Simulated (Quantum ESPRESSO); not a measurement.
# GaAs (6H polytype, cell built by hand): band edges, effective masses and transport, part 3 of 8

Wanted: the gap, valleys, effective masses and constant-relaxation-time transport of GaAs (6H polytype, cell built by hand).

Quantum ESPRESSO 7.5; DFT PBEsol, scalar-relativistic, plane waves, GBRV ultrasoft pseudopotentials.

So far, gap on the ground-state mesh (eV): step 2 (a first look on a coarse mesh) 0.456; step 3 (relaxing the structure) 0.446. The relaxed cell has a = 3.995, c = 19.629 Å (conventional setting).

### 4. Ground state

The self-consistent density of the unstrained cell, on which its band runs build.

File scf.in:

```
&CONTROL
  calculation = 'scf'
  prefix      = 'x'
  outdir      = './tmp'
  pseudo_dir  = './pseudo'
  tprnfor     = .true.
  tstress     = .true.
/
&SYSTEM
  ibrav       = 0
  nat         = 12
  ntyp        = 2
  ecutwfc     = 45.0
  ecutrho     = 270.0
  occupations = 'fixed'
  nbnd        = 74
/
&ELECTRONS
  conv_thr         = 1.0d-12
  mixing_beta      = 0.7
  electron_maxstep = 100
/
ATOMIC_SPECIES
 Ga     69.7230  Ga.upf
 As     74.9216  As.upf
CELL_PARAMETERS angstrom
     3.994593580    0.000000000    0.000000000
    -1.997296790    3.459419518    0.000000000
     0.000000000    0.000000000   19.629020563
ATOMIC_POSITIONS crystal
 Ga     0.000000000   0.000000000  -0.000131942
 Ga     0.333333333   0.666666667   0.167017464
 Ga     0.666666667   0.333333333   0.333277305
 Ga     0.000000000   0.000000000   0.499868058
 Ga     0.666666667   0.333333333   0.667017464
 Ga     0.333333333   0.666666667   0.833277305
 As     0.000000000   0.000000000   0.125270708
 As     0.333333333   0.666666667   0.291640987
 As     0.666666667   0.333333333   0.457925479
 As     0.000000000   0.000000000   0.625270708
 As     0.666666667   0.333333333   0.791640987
 As     0.333333333   0.666666667   0.957925479
K_POINTS automatic
 9 9 2 0 0 0
```

Run with:

```console
> OMP_NUM_THREADS=1 mpirun -n 4 pw.x -nk 4 -in scf.in > scf.out
```

What it wrote:

```text
[banner, memory and clock lines left out]
Program PWSCF v.7.5

     Message from routine setup:
     using ibrav=0 with symmetry is DISCOURAGED, use correct ibrav instead

     G-vector sticks info

     bravais-lattice index     =            0
     lattice parameter (alat)  =       7.5487  a.u.
     unit-cell volume          =    1830.5056 (a.u.)^3
     number of atoms/cell      =           12
     number of atomic types    =            2
     number of electrons       =       144.00
     number of Kohn-Sham states=           74
     kinetic-energy cutoff     =      45.0000  Ry
     charge density cutoff     =     270.0000  Ry
     scf convergence threshold =      1.0E-12
     mixing beta               =       0.7000
     number of iterations used =            8  plain     mixing
     Exchange-correlation= SLA  PW   PSX  PSC
                           (   1   4  10   8   0   0   0)

     celldm(1)=   7.548688  celldm(2)=   0.000000  celldm(3)=   0.000000
     celldm(4)=   0.000000  celldm(5)=   0.000000  celldm(6)=   0.000000

     crystal axes: (cart. coord. in units of alat)
               a(1) = (   1.000000   0.000000   0.000000 )
               a(2) = (  -0.500000   0.866025   0.000000 )
               a(3) = (   0.000000   0.000000   4.913897 )

     reciprocal axes: (cart. coord. in units 2 pi/alat)
               b(1) = (  1.000000  0.577350 -0.000000 )
               b(2) = (  0.000000  1.154701  0.000000 )
               b(3) = (  0.000000 -0.000000  0.203504 )

     PseudoPot. # 1 for Ga read from file:
     ./pseudo/Ga.upf
     Pseudo is Ultrasoft + core correction, Zval = 19.0
     Using radial grid of  871 points,  6 beta functions with:
                l(1) =   0
                l(2) =   0
                l(3) =   1
                l(4) =   1
                l(5) =   2
                l(6) =   2
     Q(r) pseudized with  8 coefficients,  rinner =    1.250   1.250   1.250
                                                       1.250   1.250

     PseudoPot. # 2 for As read from file:
     ./pseudo/As.upf
     Pseudo is Ultrasoft + core correction, Zval =  5.0
     Using radial grid of  875 points,  6 beta functions with:
                l(1) =   0
                l(2) =   0
                l(3) =   1
                l(4) =   1
                l(5) =   2
                l(6) =   2
     Q(r) pseudized with  8 coefficients,  rinner =    1.300   1.300   1.300
                                                       1.300   1.300

     atomic species   valence    mass     pseudopotential
     Ga               19.00    69.72300     Ga( 1.00)
     As                5.00    74.92160     As( 1.00)

     12 Sym. Ops. (no inversion) found ( 6 have fractional translation)

   Cartesian axes

     site n.     atom                  positions (alat units)
         1        Ga     tau(   1) = (   0.0000000   0.0000000  -0.0006483  )
         2        Ga     tau(   2) = (  -0.0000000   0.5773503   0.8207066  )
         3        Ga     tau(   3) = (   0.5000000   0.2886751   1.6376903  )
         4        Ga     tau(   4) = (   0.0000000   0.0000000   2.4563000  )
         5        Ga     tau(   5) = (   0.5000000   0.2886751   3.2776550  )
         6        Ga     tau(   6) = (  -0.0000000   0.5773503   4.0946387  )
         7        As     tau(   7) = (   0.0000000   0.0000000   0.6155673  )
         8        As     tau(   8) = (  -0.0000000   0.5773503   1.4330937  )
         9        As     tau(   9) = (   0.5000000   0.2886751   2.2501985  )
        10        As     tau(  10) = (   0.0000000   0.0000000   3.0725157  )
        11        As     tau(  11) = (   0.5000000   0.2886751   3.8900421  )
        12        As     tau(  12) = (  -0.0000000   0.5773503   4.7071469  )

     number of k points=    24
                       cart. coord. in units 2pi/alat
        k(    1) = (   0.0000000   0.0000000   0.0000000), wk =   0.0123457
        k(    2) = (   0.0000000   0.0000000  -0.1017522), wk =   0.0123457
        k(    3) = (   0.0000000   0.1283001   0.0000000), wk =   0.0740741
        k(    4) = (   0.0000000   0.1283001  -0.1017522), wk =   0.0740741
        k(    5) = (   0.0000000   0.2566001   0.0000000), wk =   0.0740741
        k(    6) = (   0.0000000   0.2566001  -0.1017522), wk =   0.0740741
        k(    7) = (   0.0000000   0.3849002   0.0000000), wk =   0.0740741
        k(    8) = (   0.0000000   0.3849002  -0.1017522), wk =   0.0740741
        k(    9) = (   0.0000000   0.5132002   0.0000000), wk =   0.0740741
        k(   10) = (   0.0000000   0.5132002  -0.1017522), wk =   0.0740741
        k(   11) = (   0.1111111   0.1924501   0.0000000), wk =   0.0740741
        k(   12) = (   0.1111111   0.1924501  -0.1017522), wk =   0.0740741
        k(   13) = (   0.1111111   0.3207501   0.0000000), wk =   0.1481481
        k(   14) = (   0.1111111   0.3207501  -0.1017522), wk =   0.1481481
        k(   15) = (   0.1111111   0.4490502   0.0000000), wk =   0.1481481
        k(   16) = (   0.1111111   0.4490502  -0.1017522), wk =   0.1481481
        k(   17) = (   0.1111111   0.5773503   0.0000000), wk =   0.0740741
        k(   18) = (   0.1111111   0.5773503  -0.1017522), wk =   0.0740741
        k(   19) = (   0.2222222   0.3849002   0.0000000), wk =   0.0740741
        k(   20) = (   0.2222222   0.3849002  -0.1017522), wk =   0.0740741
        k(   21) = (   0.2222222   0.5132002   0.0000000), wk =   0.1481481
        k(   22) = (   0.2222222   0.5132002  -0.1017522), wk =   0.1481481
        k(   23) = (   0.3333333   0.5773503   0.0000000), wk =   0.0246914
        k(   24) = (   0.3333333   0.5773503  -0.1017522), wk =   0.0246914

     Dense  grid:   137247 G-vectors     FFT dimensions: (  40,  40, 200)

     Smooth grid:    74481 G-vectors     FFT dimensions: (  36,  36, 160)

     Initial potential from superposition of free atoms

     starting charge     137.9986, renormalised to     144.0000
     Starting wfcs are   96 randomized atomic wfcs

     per-process dynamical memory:   168.6 Mb

     Self-consistent Calculation

     iteration #  1     ecut=    45.00 Ry     beta= 0.70
     Davidson diagonalization with overlap
     ethr =  1.00E-02,  avg # of iterations =  3.0

     total energy              =   -2705.41511476 Ry
     estimated scf accuracy    <      38.24165032 Ry

     iteration #  2     ecut=    45.00 Ry     beta= 0.70
     Davidson diagonalization with overlap
     ethr =  1.00E-02,  avg # of iterations =  3.0

     total energy              =   -2726.01847726 Ry
     estimated scf accuracy    <      36.60079072 Ry

     iteration #  3     ecut=    45.00 Ry     beta= 0.70
[...]
Davidson diagonalization with overlap
     ethr =  3.06E-09,  avg # of iterations =  4.0

     total energy              =   -2730.12521038 Ry
     estimated scf accuracy    <       0.00000032 Ry

     iteration # 12     ecut=    45.00 Ry     beta= 0.70
     Davidson diagonalization with overlap
     ethr =  2.20E-10,  avg # of iterations =  5.0

     total energy              =   -2730.12521051 Ry
     estimated scf accuracy    <       0.00000006 Ry

     iteration # 13     ecut=    45.00 Ry     beta= 0.70
     Davidson diagonalization with overlap
     ethr =  4.00E-11,  avg # of iterations =  3.8

     total energy              =   -2730.12521054 Ry
     estimated scf accuracy    <          9.0E-09 Ry

     iteration # 14     ecut=    45.00 Ry     beta= 0.70
     Davidson diagonalization with overlap
     ethr =  6.27E-12,  avg # of iterations =  3.8

     total energy              =   -2730.12521054 Ry
     estimated scf accuracy    <          4.0E-09 Ry

     iteration # 15     ecut=    45.00 Ry     beta= 0.70
     Davidson diagonalization with overlap
     ethr =  2.76E-12,  avg # of iterations =  2.9

     total energy              =   -2730.12521054 Ry
     estimated scf accuracy    <          8.0E-11 Ry

     iteration # 16     ecut=    45.00 Ry     beta= 0.70
     Davidson diagonalization with overlap
     ethr =  1.00E-13,  avg # of iterations =  5.8

     total energy              =   -2730.12521054 Ry
     estimated scf accuracy    <          9.4E-12 Ry

     iteration # 17     ecut=    45.00 Ry     beta= 0.70
     Davidson diagonalization with overlap
     ethr =  1.00E-13,  avg # of iterations =  1.3

     End of self-consistent calculation

          k = 0.0000 0.0000 0.0000 (  9151 PWs)   bands (ev):

   -86.9869 -86.9868 -86.9861 -86.9861 -86.9860 -86.9860 -86.9788 -86.9788
   -86.9786 -86.9786 -86.9785 -86.9784 -86.9769 -86.9769 -86.9751 -86.9751
   -86.9750 -86.9750  -7.6758  -7.6613  -7.6526  -7.6191  -7.6121  -7.5938
    -7.5938  -7.5922  -7.5922  -7.5922  -7.5819  -7.5819  -7.5787  -7.5787
    -7.5750  -7.5750  -7.5734  -7.5734  -7.5177  -7.5177  -7.5177  -7.5177
    -7.5116  -7.5116  -7.5108  -7.5108  -7.5050  -7.5050  -7.5042  -7.5042
    -5.6098  -5.2983  -5.2780  -4.4605  -4.4539  -3.8360   0.4666   1.7144
     1.7407   4.3761   4.3981   5.9924   5.9924   6.2096   6.2096   6.2348
     6.2348   6.7665   6.7665   6.8195   6.8195   7.1169   7.1798   7.1798
     7.6257   8.0021

          k = 0.0000 0.0000-0.1018 (  9224 PWs)   bands (ev):

   -86.9870 -86.9870 -86.9861 -86.9861 -86.9861 -86.9861 -86.9788 -86.9788
   -86.9788 -86.9788 -86.9786 -86.9786 -86.9772 -86.9772 -86.9752 -86.9752
   -86.9752 -86.9752  -7.6711  -7.6711  -7.6369  -7.6369  -7.5986  -7.5986
    -7.5930  -7.5930  -7.5930  -7.5930  -7.5804  -7.5804  -7.5804  -7.5804
    -7.5741  -7.5741  -7.5741  -7.5741  -7.5177  -7.5177  -7.5177  -7.5177
    -7.5113  -7.5113  -7.5113  -7.5113  -7.5046  -7.5046  -7.5046  -7.5046
    -5.5277  -5.5277  -4.9145  -4.9145  -4.0279  -4.0279   0.8196   0.8196
[...]
8.0628   8.0628

          k = 0.0000 0.1283 0.0000 (  9280 PWs)   bands (ev):

[...]
8.7282   8.9322

          k = 0.0000 0.1283-0.1018 (  9258 PWs)   bands (ev):

[...]
8.9627   8.9627

          k = 0.0000 0.2566 0.0000 (  9332 PWs)   bands (ev):

[...]
8.8041   8.9302

          k = 0.0000 0.2566-0.1018 (  9292 PWs)   bands (ev):

[...]
8.9465   8.9465

          k = 0.0000 0.3849 0.0000 (  9360 PWs)   bands (ev):

[...]
8.3911   8.4219

          k = 0.0000 0.3849-0.1018 (  9322 PWs)   bands (ev):

[...]
8.6481   8.6481

          k = 0.0000 0.5132 0.0000 (  9354 PWs)   bands (ev):

[...]
8.3376   8.3699

          k = 0.0000 0.5132-0.1018 (  9356 PWs)   bands (ev):

[...]
8.3118   8.3118

          k = 0.1111 0.1925 0.0000 (  9322 PWs)   bands (ev):

[...]
9.3771   9.6523

          k = 0.1111 0.1925-0.1018 (  9298 PWs)   bands (ev):

[...]
9.3932   9.3932

          k = 0.1111 0.3208 0.0000 (  9334 PWs)   bands (ev):

[...]
9.1459   9.2156

          k = 0.1111 0.3208-0.1018 (  9342 PWs)   bands (ev):

[...]
9.3918   9.3918

          k = 0.1111 0.4491 0.0000 (  9334 PWs)   bands (ev):

[...]
8.8489   8.9600

          k = 0.1111 0.4491-0.1018 (  9366 PWs)   bands (ev):

[...]
8.9989   8.9989

          k = 0.1111 0.5774 0.0000 (  9334 PWs)   bands (ev):

[...]
8.9756   9.0734

          k = 0.1111 0.5774-0.1018 (  9348 PWs)   bands (ev):

[...]
8.7406   8.7406

          k = 0.2222 0.3849 0.0000 (  9362 PWs)   bands (ev):

[...]
9.3228   9.7134

          k = 0.2222 0.3849-0.1018 (  9370 PWs)   bands (ev):

[...]
9.4756   9.4756

          k = 0.2222 0.5132 0.0000 (  9351 PWs)   bands (ev):

[...]
9.1875   9.4439

          k = 0.2222 0.5132-0.1018 (  9352 PWs)   bands (ev):

[...]
9.2982   9.2982

          k = 0.3333 0.5774 0.0000 (  9342 PWs)   bands (ev):

[...]
9.2735   9.3003

          k = 0.3333 0.5774-0.1018 (  9318 PWs)   bands (ev):

[...]
-86.9792 -86.9792 -86.9785 -86.9785 -86.9771 -86.9771 -86.9756 -86.9756
   -86.9756 -86.9756  -7.6950  -7.6950  -7.6893  -7.6893  -7.6830  -7.6830
    -7.5688  -7.5688  -7.5667  -7.5667  -7.5609  -7.5609  -7.5559  -7.5559
    -7.5507  -7.5507  -7.5505  -7.5505  -7.5241  -7.5241  -7.5235  -7.5235
    -7.5135  -7.5135  -7.5126  -7.5126  -7.5078  -7.5078  -7.5059  -7.5059
    -3.2961  -3.2961  -3.2697  -3.2697  -3.2561  -3.2561   0.5393   0.5393
     0.6491   0.6491   0.7656   0.7656   2.9634   2.9634   3.2654   3.2654
     3.6570   3.6570   4.6367   4.6367   4.9395   4.9395   5.1364   5.1364
     9.7113   9.7114

     highest occupied, lowest unoccupied level (ev):     7.1798    7.6257

!    total energy              =   -2730.12521054 Ry
     estimated scf accuracy    <          6.8E-13 Ry

     The total energy is the sum of the following terms:
     one-electron contribution =   -2443.57432090 Ry
     hartree contribution      =    1268.22486073 Ry
     xc contribution           =    -475.84947291 Ry
     ewald contribution        =   -1078.92627746 Ry

     convergence has been achieved in  17 iterations

     Forces acting on atoms (cartesian axes, Ry/au):

     atom    1 type  1   force =    -0.00000000   -0.00000000   -0.00000483
     atom    2 type  1   force =    -0.00000000   -0.00000000   -0.00000696
     atom    3 type  1   force =     0.00000000    0.00000000   -0.00002141
     atom    4 type  1   force =    -0.00000000   -0.00000000   -0.00000483
     atom    5 type  1   force =    -0.00000000    0.00000000   -0.00000696
     atom    6 type  1   force =     0.00000000   -0.00000000   -0.00002141
     atom    7 type  2   force =     0.00000000    0.00000000    0.00000527
     atom    8 type  2   force =    -0.00000000   -0.00000000    0.00001871
     atom    9 type  2   force =    -0.00000000   -0.00000000    0.00000922
     atom   10 type  2   force =     0.00000000    0.00000000    0.00000527
     atom   11 type  2   force =    -0.00000000    0.00000000    0.00001871
     atom   12 type  2   force =     0.00000000    0.00000000    0.00000922

     Total force =     0.000045     Total SCF correction =     0.000003

     Computing stress (Cartesian axis) and pressure

          total   stress  (Ry/bohr**3)                   (kbar)     P=        0.01
  -0.00000009  -0.00000000   0.00000000           -0.01       -0.00        0.00
   0.00000000  -0.00000009  -0.00000000            0.00       -0.01       -0.00
   0.00000000  -0.00000000   0.00000034            0.00       -0.00        0.05

     XML data file, charge density, pseudopotentials, collected wavefunctions
```

Elapsed: 4.1 min, on 4 MPI ranks of Arm Neoverse V1, shared host; peak memory 0.34 GiB; 16 min of CPU time.

This step gave:

```yaml
energy_per_atom: -3095.4372 eV
```

At this level the gap is 0.45 eV on the k-mesh of the self-consistent run, which can miss the band edges.

(Continued in part 4 of 8.)

[Launcher and loader lines and one remark on files are left out of these logs.]

[Logs are printed without paths, hosts, clocks, repeated set-up lines and the standing remarks that a program may print on its own settings, such as how far it seeks lower states.]

[Hosts, paths, dates, database ids (printed as entryN), source tags and the programs' standing remarks are cut or masked in the printed files.]
